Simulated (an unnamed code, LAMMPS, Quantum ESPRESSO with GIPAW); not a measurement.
# Melt-quench, DFT and GIPAW on a model phosphate glass

Which local units give which NMR lines? A small periodic model is made and every site computed. The system is a phosphate glass of 27 atoms, P6Ca3O18. Measured values for like units in real glasses exist for 31P in Q1 and 31P in Q2; they stand at the end.

### Step 1. Making the glass

A disordered network takes many picoseconds of dynamics to form, which is cheap only with a classical potential.

3 P2O5 and 3 CaO are placed at random in a cube, melted at 2600 K and cooled at 20 K/ps under a pair potential with partial charges, then annealed from 600 K and put through a short minimisation. The parameters are a working set for making starting structures, not a validated force field for this composition.

The input, glass.data:

```
glass

27 atoms
3 atom types

0 7.1920 xlo xhi
0 7.1920 ylo yhi
0 7.1920 zlo zhi

Masses

1 30.974 # P
2 40.078 # Ca
3 15.999 # O

Atoms # charge

1 1 3.0000 5.6175 0.2012 2.0381
2 1 3.0000 6.9585 2.9229 6.4672
3 1 3.0000 1.0943 4.6425 6.9374
4 1 3.0000 0.4047 4.1716 1.9657
5 1 3.0000 2.5594 2.4033 5.1714
6 1 3.0000 6.3512 2.3947 1.5970
7 2 1.2000 0.1496 2.0775 3.6830
8 2 1.2000 6.9188 6.5084 5.0602
9 2 1.2000 3.9394 4.0423 1.6457
10 3 -1.2000 1.8632 6.1771 1.5748
11 3 -1.2000 2.3075 1.3394 6.7858
12 3 -1.2000 4.9505 3.7719 5.7949
13 3 -1.2000 7.0172 0.8470 6.4652
14 3 -1.2000 2.9944 6.1692 4.2429
15 3 -1.2000 3.1092 2.2439 1.5418
16 3 -1.2000 0.9552 3.1148 5.1535
17 3 -1.2000 3.5087 1.1538 4.3207
18 3 -1.2000 2.4655 3.9844 4.1902
19 3 -1.2000 4.4857 5.8174 0.6132
20 3 -1.2000 5.4291 3.9996 0.5283
21 3 -1.2000 0.8866 5.2603 4.0314
22 3 -1.2000 3.7272 0.5876 0.5408
23 3 -1.2000 4.0748 2.6172 3.2081
24 3 -1.2000 4.4589 1.5944 6.0958
25 3 -1.2000 3.3689 5.1234 6.2179
26 3 -1.2000 5.6501 2.4477 4.0021
27 3 -1.2000 1.3687 0.8727 4.8076
```

The input, in.glass:

```
units metal
atom_style charge
boundary p p p
read_data glass.data
pair_style hybrid/overlay coul/dsf 0.25 8.0 pedone 5.5
pair_coeff * * coul/dsf
pair_coeff 1 1 pedone 0 1 1 20 # P-P
pair_coeff 1 2 pedone 0 1 1 20 # P-Ca
pair_coeff 1 3 pedone 0.831326 2.585833 1.80079 1 # P-O
pair_coeff 2 2 pedone 0 1 1 20 # Ca-Ca
pair_coeff 2 3 pedone 0.030211 2.241334 2.923245 5 # Ca-O
pair_coeff 3 3 pedone 0.042395 1.379316 3.618701 22 # O-O
neigh_modify every 1 delay 0 check yes one 4000
minimize 1e-6 1e-6 300 3000
reset_timestep 0
timestep 0.001
velocity all create 2600 6306 mom yes rot yes
thermo_style custom step temp pe press vol density
thermo 5000
fix 1 all nvt temp 2600 2600 0.1
run 20000
unfix 1
timestep 0.002
thermo 4791
dump 1 all custom 11500 quench.dump id type xs ys zs
dump_modify 1 sort id
fix 2 all nvt temp 2600 300 0.1
run 57500
unfix 2
undump 1
thermo 2500
fix 3 all npt temp 600 300 0.1 iso 1.0 1.0 1.0
run 15000
unfix 3
fix 4 all box/relax iso 0.0
minimize 1e-10 1e-8 2000 20000
write_dump all custom final.dump id type xs ys zs modify sort id
```

Run with:

```console
$ lmp -in in.glass -log none -nocite
```

Numbers of over 12 decimals in the logs are rounded to 6 here.

The program printed:

```text
LAMMPS
  orthogonal box = (0 0 0) to (7.192 7.192 7.192)
  27 atoms
   Step          Temp          E_pair         E_mol          TotEng         Press
         0   0             -146.65463      0             -146.65463      586810.27
       156   0             -525.61355      0             -525.61355     -5126.5867
156 steps with 27 atoms
Minimization stats:
  Stopping criterion = linesearch alpha is zero
  Energy initial, next-to-last, final =
     -146.654631828156  -525.613554402584  -525.613554402584
   Step          Temp          PotEng         Press          Volume        Density
         0   2600          -525.61355      19962.3        372.00522      2.6517363
      5000   2527.7673     -513.68912      134944.8       372.00522      2.6517363
     10000   2377.6861     -514.62689      55619.414      372.00522      2.6517363
     15000   2788.8677     -515.60971      5413.2531      372.00522      2.6517363
     20000   2941.6526     -515.55314     -11170.667      372.00522      2.6517363
20000 steps with 27 atoms
   Step          Temp          PotEng         Press          Volume        Density
     20000   2941.6526     -515.55314     -11170.667      372.00522      2.6517363
     23955   3092.8489     -518.16508     -16414.076      372.00522      2.6517363
     28746   2189.8765     -518.47971      86978.282      372.00522      2.6517363
     33537   1679.9806     -519.3989       28672.807      372.00522      2.6517363
     38328   1627.871      -520.55418     -17329.065      372.00522      2.6517363
     43119   1867.4433     -520.75611      32829.556      372.00522      2.6517363
     47910   1383.7583     -522.05746      39999.527      372.00522      2.6517363
     52701   1178.6779     -522.44215     -7998.7792      372.00522      2.6517363
     57492   823.6271      -524.11733      19662.555      372.00522      2.6517363
     62283   929.18185     -523.02195      14725.837      372.00522      2.6517363
     67074   615.6014      -524.74293      23321.282      372.00522      2.6517363
     71865   607.10925     -525.25181      25155.731      372.00522      2.6517363
     76656   308.98578     -526.22603      1557.0222      372.00522      2.6517363
     77500   294.74943     -525.78028      23816.559      372.00522      2.6517363
57500 steps with 27 atoms
   Step          Temp          PotEng         Press          Volume        Density
     77500   294.74943     -525.78028      23816.559      372.00522      2.6517363
     80000   461.59802     -524.43321      72448.096      377.30037      2.614521
     82500   462.28634     -525.47751     -48263.163      388.23178      2.5409042
     85000   466.07463     -525.37399     -31782.106      386.85093      2.5499738
     87500   459.06278     -525.21635     -39063.551      392.24272      2.5149218
     90000   380.28316     -525.69637     -2899.6366      376.8097       2.6179256
     92500   355.70391     -526.08923      7160.583       366.17837      2.6939324
15000 steps with 27 atoms
WARNING: Energy due to 1 extra global DOFs will be included in minimizer energies
   Step          Temp          PotEng         Press          Volume        Density
     92500   355.70391     -526.08923      7160.583       366.17837      2.6939324
     92666   355.70391     -526.89648      3739.3203      368.245        2.6788137
166 steps with 27 atoms
Minimization stats:
  Stopping criterion = energy tolerance
  Energy initial, next-to-last, final =
     -526.089231876767  -526.896479994247  -526.896480025639
```

### Step 2. Relaxation by DFT

Shieldings move by ppm for hundredths of an ångström, so the atoms must first be relaxed by DFT. Cell and atoms are free.

This step: DFT, PBE, plane waves, PAW, scalar-relativistic, relaxation; PAW set soft_1 (unnamed code).

The input, input.yaml:

```yaml
crystal:
  lattice:
    - [7.167685708, 0.0, 0.0]
    - [0.0, 7.167685708, 0.0]
    - [0.0, 0.0, 7.167685708]
  atoms:
    - { symbol: P, position: [0.459518, 0.664992, 0.39603] }
    - { symbol: P, position: [0.892934, 0.637945, 0.411891] }
    - { symbol: P, position: [0.031978, 0.370829, 0.904886] }
    - { symbol: P, position: [0.971459, 0.781752, 0.017425] }
    - { symbol: P, position: [0.464944, 0.329615, 0.890688] }
    - { symbol: P, position: [0.960492, 0.22421, 0.302785] }
    - { symbol: Ca, position: [0.47731, 0.157097, 0.403106] }
    - { symbol: Ca, position: [0.480828, 0.841781, 0.893358] }
    - { symbol: Ca, position: [0.140291, 0.995727, 0.644688] }
    - { symbol: O, position: [0.791701, 0.874536, 0.971935] }
    - { symbol: O, position: [0.136024, 0.891727, 0.949105] }
    - { symbol: O, position: [0.97952, 0.71855, 0.580476] }
    - { symbol: O, position: [0.475816, 0.168, 0.754438] }
    - { symbol: O, position: [0.679022, 0.652541, 0.404213] }
    - { symbol: O, position: [0.968728, 0.734994, 0.232365] }
    - { symbol: O, position: [0.961282, 0.268386, 0.7404] }
    - { symbol: O, position: [0.38191, 0.478547, 0.451095] }
    - { symbol: O, position: [0.247732, 0.371031, 0.896301] }
    - { symbol: O, position: [0.409508, 0.712873, 0.197554] }
    - { symbol: O, position: [0.975749, 0.271411, 0.089494] }
    - { symbol: O, position: [0.981827, 0.576337, 0.943136] }
    - { symbol: O, position: [0.143032, 0.139321, 0.359227] }
    - { symbol: O, position: [0.802229, 0.100761, 0.356834] }
    - { symbol: O, position: [0.567585, 0.504054, 0.836947] }
    - { symbol: O, position: [0.401843, 0.819954, 0.527844] }
    - { symbol: O, position: [0.932791, 0.427855, 0.3776] }
    - { symbol: O, position: [0.516091, 0.267297, 0.085102] }
  symmetry: { detect: false }
kpoints:
  mp_grid: { grid: [2, 2, 2] }
scf:
  occupations: { method: fermi_dirac, width: 0.05 }
hamiltonian:
  xc: pbe
  pseudopotentials: { kind: paw, paw: { folder: soft_1 } }
output:
  forces: true
  stress: true
relax:
  f_tol: 0.04
  max_steps: 100
  escape_saddle: false
  cell: { stress_tol: 0.4, fix: [] }
```

Run with:

```console
$ dft run input.yaml --threads 4 --pin off --max-ram 14336MiB --backend cpu --events-out ev --progress --plain --runs-dir out
```

The program printed:

```text
Engine: dft, aarch64-unknown-linux-gnu
Pseudopotentials: kind: paw
Pseudopotential: P, paw, valence charge 5, recommended cutoff 420 eV (normal), soft_1/P.paw
Pseudopotential: Ca, paw, valence charge 10, recommended cutoff 420 eV (normal), soft_1/Ca.paw
Pseudopotential: O, paw, valence charge 6, recommended cutoff 420 eV (normal), soft_1/O.paw
Functional definition: PBE
  parameter kappa = 0.804
  parameter beta = 0.066725
  exchange = pbe_x(kappa = kappa, mu = beta*pi^2/3)
  correlation = pbe_c(beta = beta)
Crystal: 27 atoms, lattice volume = 368.245 Å³
Basis set: ecut = 420 eV, 7123 PW (Γ), exchange–correlation on 96×96×96 points (8 copies of the dense FFT grid, shifted against one another)
Bands: 111, of which v1, the nominal top of the filled ones, is band 84 counted from 1 (83 counted from 0)
Symmetry: 1 space group operations
k-points: 8
Non-local potential: P, projectors of the file, l = 0: 2, l = 1: 2, l = 2: 1
Non-local potential: Ca, projectors of the file, l = 0: 3, l = 1: 2, l = 2: 2
Non-local potential: O, projectors of the file, l = 0: 2, l = 1: 2, l = 2: 1
PAW form: soft (Blöchl's): semilocal exchange-correlation on the pseudo side does not see the compensation charge
PAW one-centre angular grid: P, 110 points (default); XC on 64 Gauss nodes
PAW one-centre angular grid: Ca, 110 points (default); XC on 64 Gauss nodes
PAW one-centre angular grid: O, 110 points (default); XC on 64 Gauss nodes
Initial density: superposition of atomic densities (chi_scale 0.1, normalization cell, long waves kept (reshape's long-wave potential 0.57 eV rms))
Initial wavefunctions: pseudopotential atomic-orbital guess
Functional: x = pbe(κ = 0.804, μ = 0.219515), c = pbe(β = 0.066725)
SCF iter   1: F=—  HF=-20238.448621 eV  |F-HF|=—  |Δ(HF+E_count)|=         —  Δρ=1.04e-1  dr2=6.38e1  ethr=3.10e-3  ⟨swp⟩=10.1  Hψ=5555  notcnv=0  defer=89
preconditioner: auto → Resta (q_TF=auto, 2.394 Å⁻¹)  ε∞=4.4  [insulator: Δε(μ)=0.379 eV  Ē_g=12.582 eV  σ=0.050 eV  W_gap=0.95  n_scr=80 (ndim 8)  ℏωp=23.2 eV  f_vac=0.026  D(μ)=0.88/eV (n_scr^D=0)  ε∞_Penn≈4.4]
SCF iter   2: F=—  HF=-20221.474755 eV  |F-HF|=—  |Δ(HF+E_count)|=    1.70e1  Δρ=4.22e-2  dr2=1.31e1  ethr=3.10e-3  ⟨swp⟩=4.1  Hψ=1944  notcnv=0  defer=132
SCF iter   3: F=—  HF=-20217.722393 eV  |F-HF|=—  |Δ(HF+E_count)|=    3.75e0  Δρ=1.56e-2  dr2=2.02e0  ethr=3.10e-3  ⟨swp⟩=4.8  Hψ=2046  notcnv=0  defer=170
SCF iter   4: F=—  HF=-20217.125224 eV  |F-HF|=—  |Δ(HF+E_count)|=   5.97e-1  Δρ=7.71e-3  dr2=2.66e-1  ethr=1.20e-3  ⟨swp⟩=5.9  Hψ=1569  notcnv=0  defer=170
SCF iter   5: F=—  HF=-20217.080278 eV  |F-HF|=—  |Δ(HF+E_count)|=   4.49e-2  Δρ=3.53e-3  dr2=5.06e-2  ethr=1.58e-4  ⟨swp⟩=7.4  Hψ=1760  notcnv=0  defer=172
SCF iter   6: F=—  HF=-20217.077252 eV  |F-HF|=—  |Δ(HF+E_count)|=   3.03e-3  Δρ=1.30e-3  dr2=6.83e-3  ethr=3.01e-5  ⟨swp⟩=4.9  Hψ=1514  notcnv=0  defer=174
SCF iter   7: F=—  HF=-20217.078660 eV  |F-HF|=—  |Δ(HF+E_count)|=   1.41e-3  Δρ=4.75e-4  dr2=8.28e-4  ethr=4.06e-6  ⟨swp⟩=3.6  Hψ=1853  notcnv=0  defer=174
SCF iter   8: F=—  HF=-20217.078864 eV  |F-HF|=—  |Δ(HF+E_count)|=   2.04e-4  Δρ=2.94e-4  dr2=2.55e-4  ethr=4.93e-7  ⟨swp⟩=2.5  Hψ=1311  notcnv=0  defer=174
SCF iter   9: F=—  HF=-20217.078865 eV  |F-HF|=—  |Δ(HF+E_count)|=   1.14e-6  Δρ=6.80e-5  dr2=1.79e-5  ethr=1.52e-7  ⟨swp⟩=2.8  Hψ=1240  notcnv=0  defer=174
SCF iter  10: F=—  HF=-20217.079354 eV  |F-HF|=—  |Δ(HF+E_count)|=   4.89e-4  Δρ=3.01e-5  dr2=3.02e-6  ethr=1.06e-8  ⟨swp⟩=3.0  Hψ=1702  notcnv=0  defer=174
SCF iter  11: F=—  HF=-20217.079356 eV  |F-HF|=—  |Δ(HF+E_count)|=   1.36e-6  Δρ=1.84e-5  dr2=1.03e-6  ethr=1.80e-9  ⟨swp⟩=2.6  Hψ=1411  notcnv=0  defer=174
SCF iter  12: F=—  HF=-20217.079356 eV  |F-HF|=—  |Δ(HF+E_count)|=   1.00e-7  Δρ=5.79e-6  dr2=1.14e-7  ethr=6.16e-10  ⟨swp⟩=2.8  Hψ=1284  notcnv=0  defer=174
[...]
SCF converged after 4 iterations
Free energy (F): -20220.442492 eV
Harris-Foulkes:  -20220.442492 eV  (|F-HF|=4.87e-10)
Internal energy: -20220.442492 eV  (E = F + TS)
E sigma→0 (E₀):  -20220.442492 eV
Fermi energy:    5.769082 eV
--- Per-component energies (eV) ---
  E_band       = -1111.477083
  E_kinetic    = 4293.291555
  E_local      = -11555.945584  (includes V_loc(G=0)·N_el)
  E_nonlocal   = 1388.369929
  E_hartree    = 4161.447575
  E_xc         = -2126.698064
  E_vxc        = -2508.328300  (∫ρ·V_xc dr)
  E_paw        = -8879.774721  (= ΣΔE_a)
  E_vpaw       = -1051.774657  (= ΣTr[D̂ρ^β])
  E_aug_tail   = 0.014017  (compensation charges beyond the density's cutoff)
  E_ewald      = -7501.147198
  E_smearing   = -0.000000  (= −TS)
  E_closure    = 0.000000  (closes the sum)
  Σ components = -20220.442492   (vs F -20220.442492, Δ=0.00e0)
--- Forces (eV/Å), atoms counted from 1 ---
  atom   1  P      0.00522656    -0.00441826    -0.00788888
  atom   2  P      0.01312526     0.00706779     0.00528900
  atom   3  P     -0.00303693     0.00004125    -0.00585098
  atom   4  P     -0.01324310     0.00408649    -0.00026746
  atom   5  P      0.00816556     0.00634275     0.00108116
  atom   6  P      0.00665442     0.00261633     0.00216236
  atom   7  Ca    -0.00261455    -0.00826805     0.00812200
  atom   8  Ca     0.01043473    -0.00621955     0.00208380
  atom   9  Ca     0.01051161     0.00043943    -0.01180435
  atom  10  O      0.00593201    -0.00479786     0.00195620
  atom  11  O      0.01028533     0.00204689    -0.00207240
  atom  12  O     -0.01235694    -0.00070603    -0.00312181
  atom  13  O      0.00028191    -0.00570162     0.00390432
  atom  14  O     -0.00504830     0.00395601     0.01265290
[...]
atom  23  O     -0.00520328     0.00059952    -0.00112450
  atom  24  O     -0.00323129    -0.00722393     0.00126706
  atom  25  O     -0.00109568     0.00877845     0.00757766
  atom  26  O     -0.00399647    -0.00475935    -0.00388739
  atom  27  O     -0.00855842    -0.00577974     0.00184117
  max |Σ_I F_I| component: 4.14e-5 eV/Å
--- Stress (GPa, compression-positive) ---
        0.001843      -0.002706       0.033776
       -0.002706      -0.016823      -0.006290
        0.033777      -0.006289      -0.002981
  P = ⅓ Tr σ = -0.0060 GPa (-0.060 kbar)
--- Relaxed structure (26 steps of the walk, 23 accepted, 2 SCFs on fresh bases) ---
  F+E_penalty+E_count = -20220.44249237 eV   max|allowed force component| = 1.324e-2 eV/Å   (the final SCF, on the basis selected at the relaxed cell)
  cell:  # Å, volume = 381.5245 Å³
    - [7.426821, 0.119981, 0.243165]
    - [0.119981, 7.224699, -0.331067]
    - [0.243165, -0.331067, 7.135900]
  atoms:
    - { symbol: P, position: [0.483878, 0.703456, 0.407554] }
    - { symbol: P, position: [0.903512, 0.664702, 0.397947] }
    - { symbol: P, position: [0.031073, 0.341733, 0.930665] }
    - { symbol: P, position: [0.981802, 0.748155, -0.00426199] }
    - { symbol: P, position: [0.435991, 0.289388, 0.868527] }
    - { symbol: P, position: [0.944396, 0.255623, 0.335612] }
    - { symbol: Ca, position: [0.464694, 0.204209, 0.331737] }
    - { symbol: Ca, position: [0.502838, 0.792650, 0.939352] }
    - { symbol: Ca, position: [0.177967, 0.975814, 0.627023] }
    - { symbol: O, position: [0.804751, 0.848668, 0.992197] }
    - { symbol: O, position: [0.155146, 0.825707, 0.920141] }
    - { symbol: O, position: [0.943830, 0.798761, 0.556840] }
    - { symbol: O, position: [0.392768, 0.207965, 0.671485] }
    - { symbol: O, position: [0.705217, 0.656294, 0.346450] }
    - { symbol: O, position: [1.019599, 0.699856, 0.209670] }
    - { symbol: O, position: [0.992269, 0.203239, 0.774973] }
    - { symbol: O, position: [0.405992, 0.517054, 0.358416] }
    - { symbol: O, position: [0.229999, 0.361490, 0.981087] }
    - { symbol: O, position: [0.436910, 0.856310, 0.280418] }
    - { symbol: O, position: [0.921496, 0.305658, 0.120691] }
    - { symbol: O, position: [0.959321, 0.541604, 0.889235] }
    - { symbol: O, position: [0.119246, 0.150163, 0.354381] }
    - { symbol: O, position: [0.766783, 0.183060, 0.396218] }
    - { symbol: O, position: [0.536363, 0.467131, 0.883616] }
    - { symbol: O, position: [0.457913, 0.781726, 0.613943] }
    - { symbol: O, position: [0.968114, 0.463144, 0.440784] }
    - { symbol: O, position: [0.490273, 0.138561, -0.00577804] }
```

Wall time 1.9 min (4 threads of Arm Neoverse V2, shared host); peak memory 1.2 GiB.

The steps of the relaxation (22 of 28):

```csv
step,energy less that of the first step (eV),largest force component (eV/Å),pressure (GPa),volume (Å³)
1,0.0000,2.9948,3.72,368.25
2,-1.1331,2.5495,2.80,367.69
4,-2.0947,0.7912,0.46,383.37
5,-2.4103,0.7696,-0.92,390.38
6,-2.6677,0.8763,-0.63,390.20
7,-2.8636,0.9123,-0.81,387.62
9,-3.0774,0.7286,-0.05,384.00
10,-3.1148,0.4383,-0.47,384.12
11,-3.1821,0.2769,-0.14,381.46
13,-3.1886,0.7062,0.14,379.13
14,-3.2214,0.2340,0.22,379.19
15,-3.2457,0.2147,0.09,378.57
16,-3.2619,0.2955,-0.56,378.70
18,-3.2760,0.1634,-0.10,379.07
19,-3.2829,0.0781,0.02,378.08
20,-3.2822,0.0498,-0.03,378.67
22,-3.2835,0.0168,0.00,378.43
23*,-3.3538,0.0167,0.32,378.43
24,-3.3037,0.2718,-0.41,384.06
25,-3.3551,0.0582,-0.01,381.29
27,-3.3558,0.0132,-0.02,381.52
28*,-3.3631,0.0132,-0.01,381.52
```

Relaxation steps marked * repeat the geometry before them on a plane-wave basis chosen anew for their cell, so energy and pressure can jump there. Other such steps can lie between the rows shown. Relaxation steps 13, 21, 24 were tried and not accepted.

| cell as run | before | after | change |
| --- | --- | --- | --- |
| a (Å) | 7.168 | 7.432 | +3.7 % |
| b (Å) | 7.168 | 7.233 | +0.9 % |
| c (Å) | 7.168 | 7.148 | -0.3 % |
| α (°) | 90.00 | 95.24 | +5.8 % |
| β (°) | 90.00 | 86.22 | -4.2 % |
| γ (°) | 90.00 | 88.21 | -2.0 % |
| volume (Å³/atom) | 13.64 | 14.13 | +3.6 % |

The atoms that moved most (Å, as changes of fractional coordinates times the final cell):

| atom | dx | dy | dz | length |
| --- | --- | --- | --- | --- |
| O19 | 0.241 | 1.012 | 0.550 | 1.177 |
| O27 | -0.229 | -0.903 | -0.612 | 1.115 |
| O13 | -0.632 | 0.306 | -0.625 | 0.940 |
| O25 | 0.433 | -0.298 | 0.641 | 0.829 |
| O17 | 0.161 | 0.312 | -0.668 | 0.755 |
| O23 | -0.244 | 0.577 | 0.245 | 0.673 |
| O12 | -0.261 | 0.583 | -0.204 | 0.671 |
| Ca7 | -0.105 | 0.362 | -0.528 | 0.649 |

Final coordinates:

```cif
data_structure
_symmetry_space_group_name_H-M 'P 1'
_symmetry_Int_Tables_number 1
_cell_length_a 7.4318
_cell_length_b 7.2333
_cell_length_c 7.1477
_cell_angle_alpha 95.244
_cell_angle_beta 86.221
_cell_angle_gamma 88.212
_cell_volume 381.52
loop_
_atom_site_label
_atom_site_type_symbol
_atom_site_fract_x
_atom_site_fract_y
_atom_site_fract_z
_atom_site_occupancy
P1 P 0.48388 0.70346 0.40755 1
P2 P 0.90351 0.66470 0.39795 1
P3 P 0.03107 0.34173 0.93066 1
P4 P 0.98180 0.74815 0.99574 1
P5 P 0.43599 0.28939 0.86853 1
P6 P 0.94440 0.25562 0.33561 1
Ca7 Ca 0.46469 0.20421 0.33174 1
Ca8 Ca 0.50284 0.79265 0.93935 1
Ca9 Ca 0.17797 0.97581 0.62702 1
O10 O 0.80475 0.84867 0.99220 1
O11 O 0.15515 0.82571 0.92014 1
O12 O 0.94383 0.79876 0.55684 1
O13 O 0.39277 0.20796 0.67148 1
O14 O 0.70522 0.65629 0.34645 1
O15 O 0.01960 0.69986 0.20967 1
O16 O 0.99227 0.20324 0.77497 1
O17 O 0.40599 0.51705 0.35842 1
O18 O 0.23000 0.36149 0.98109 1
O19 O 0.43691 0.85631 0.28042 1
O20 O 0.92150 0.30566 0.12069 1
O21 O 0.95932 0.54160 0.88923 1
O22 O 0.11925 0.15016 0.35438 1
O23 O 0.76678 0.18306 0.39622 1
O24 O 0.53636 0.46713 0.88362 1
O25 O 0.45791 0.78173 0.61394 1
O26 O 0.96811 0.46314 0.44078 1
O27 O 0.49027 0.13856 0.99422 1
```

(Part 1 of 3 ends here.)

[Banner, clock, file and message-heading lines were taken out of the pw.x and gipaw.x logs.]

[Logs are printed without paths, hosts, clocks, repeated set-up lines and the standing remarks that a program may print on its own settings, such as how far it seeks lower states.]

[Hosts, paths, dates, database ids (printed as entryN), source tags and the programs' standing remarks are cut or masked in the printed files.]

[Where a shifted k mesh is named, it is that of the shielding runs; field gradients and relaxations by the unnamed code can have run on the unshifted mesh.]

[This study's Quantum ESPRESSO runs used a patched development version (8.0dev).]
